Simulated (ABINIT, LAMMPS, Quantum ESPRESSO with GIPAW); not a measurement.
# What 29Si and 31P NMR sees in a model amorphous phosphorus-doped silica

The model is an amorphous phosphorus-doped silica of 53 atoms, P4Si13O36, relaxed by DFT.

```tsv
atom	surroundings	further	mean bond (Å)	bridge angle (°)
P1	Q3	next 1 P, 2 Si	1.559	144
P2	Q4	next 1 P, 3 Si	1.550	141
P3	Q3	next 1 P, 2 Si	1.557	146
P4	Q3	next 1 P, 2 Si	1.561	144
Si5	Q4	next 1 P, 3 Si	1.627	146
Si6	Q4	next 1 P, 3 Si	1.632	145
Si7	Q4	next 1 P, 3 Si	1.621	148
Si8	Q4	next 1 P, 3 Si	1.632	144
Si9	Q4	next 4 Si	1.640	145
Si10	Q4	next 1 P, 3 Si	1.629	145
Si11	Q4	next 1 P, 3 Si	1.645	146
Si12	Q4	next 4 Si	1.625	144
Si13	Q4	next 1 P, 3 Si	1.640	151
Si14	Si[5]	next 1 P, 4 Si	1.747	146
Si15	Q4	next 1 P, 3 Si	1.645	139
Si16	Q4	next 4 Si	1.633	146
Si17	Q4	next 4 Si	1.630	149
```

Q: Estimate the NMR parameters of these atoms (PBE; GIPAW shieldings, PAW field gradients).

To turn shieldings into shifts, lines fitted to measured solids are used. 31P: δ = (279.3 − σ) / 1.358, zero at 85 % H3PO4, fitted to 6 measured sites in AlPO4, BPO4, CaHPO4·2H2O, GaPO4, Li3PO4 and NH4H2PO4, with a scatter of 1.4 ppm (standard error over the points kept). Those crystals were relaxed in atoms and cell by pw.x. The σ that goes into the line is σ_iso plus the shape term of a spherical sample, 7.5 ppm here. Of the shifts, all of 31P (fitted from -29.55 to 10.8 ppm) lie beyond the fitted range, where the error can exceed the scatter.

σ_iso holds no macroscopic shape term. These nuclei have spin ½ and no quadrupolar coupling.

```tsv
atom	σ_iso (ppm)	span (ppm)	δ_iso (ppm)
P1	333.9	309.9	-45.7
P2	327.2	75.1	-40.8
P3	328.4	236.3	-41.7
P4	324.1	258.7	-38.5
Si5	441.2	69.5	-
Si6	439.0	47.0	-
Si7	443.8	67.3	-
Si8	438.4	30.0	-
Si9	434.8	39.9	-
Si10	438.0	39.0	-
Si11	439.8	54.0	-
Si12	432.0	21.9	-
Si13	445.9	91.8	-
Si14	477.8	86.7	-
Si15	432.1	124.1	-
Si16	435.3	84.6	-
Si17	438.8	17.3	-
```

The mean 31P shift doesn't fall clearly at every step from Q3 to Q4 here (+1.2 ppm per bridge), as the usual order would have it; the classes hold few atoms. Over the 12 sites of class Q4, σ_iso rises with the mean bridging angle, by 1.1 ppm for each degree (correlation +0.79). The shares of structural units belong to this one small cell, cooled at 20 K/ps, and are not those of a real glass. The response used a single k-point, (¼, ¼, ¼). In tests on three oxide cells of about 25 atoms that left errors of 1 to 3.5 ppm on Si and Al, under 1 ppm on B, Li and H and 5 to 12 ppm on O (r.m.s., against a shifted 2×2×2 mesh); other nuclei were not tested. Spans missed by up to 10 ppm on Si and Al and by tens of ppm on O, so none are given for anions.

Source: calculation with ABINIT and Quantum ESPRESSO with GIPAW.

Wall times in the study that this comes from, which may hold more runs than are used here (PBE, Si13P4O36, 53 atoms), all on 4 MPI ranks of Arm Neoverse V2, shared host:

| program | run | k-mesh | cutoff | wall time |
| --- | --- | --- | --- | --- |
| Quantum ESPRESSO's pw.x | SCF | 1×1×1 | 50 Ry | 5.7 min |
| Quantum ESPRESSO's gipaw.x | NMR shieldings | 1×1×1 | 50 Ry | 38 min |

Each time is that of one step. Some steps read the files of earlier runs, which need not all be listed here.

[Logs are printed without paths, hosts, clocks, repeated set-up lines and the standing remarks that a program may print on its own settings, such as how far it seeks lower states.]

[Hosts, paths, dates, database ids (printed as entryN), source tags and the programs' standing remarks are cut or masked in the printed files.]

[Where a shifted k mesh is named, it is that of the shielding runs; field gradients and relaxations by the unnamed code can have run on the unshifted mesh.]

[This study's Quantum ESPRESSO runs used a patched development version (8.0dev).]
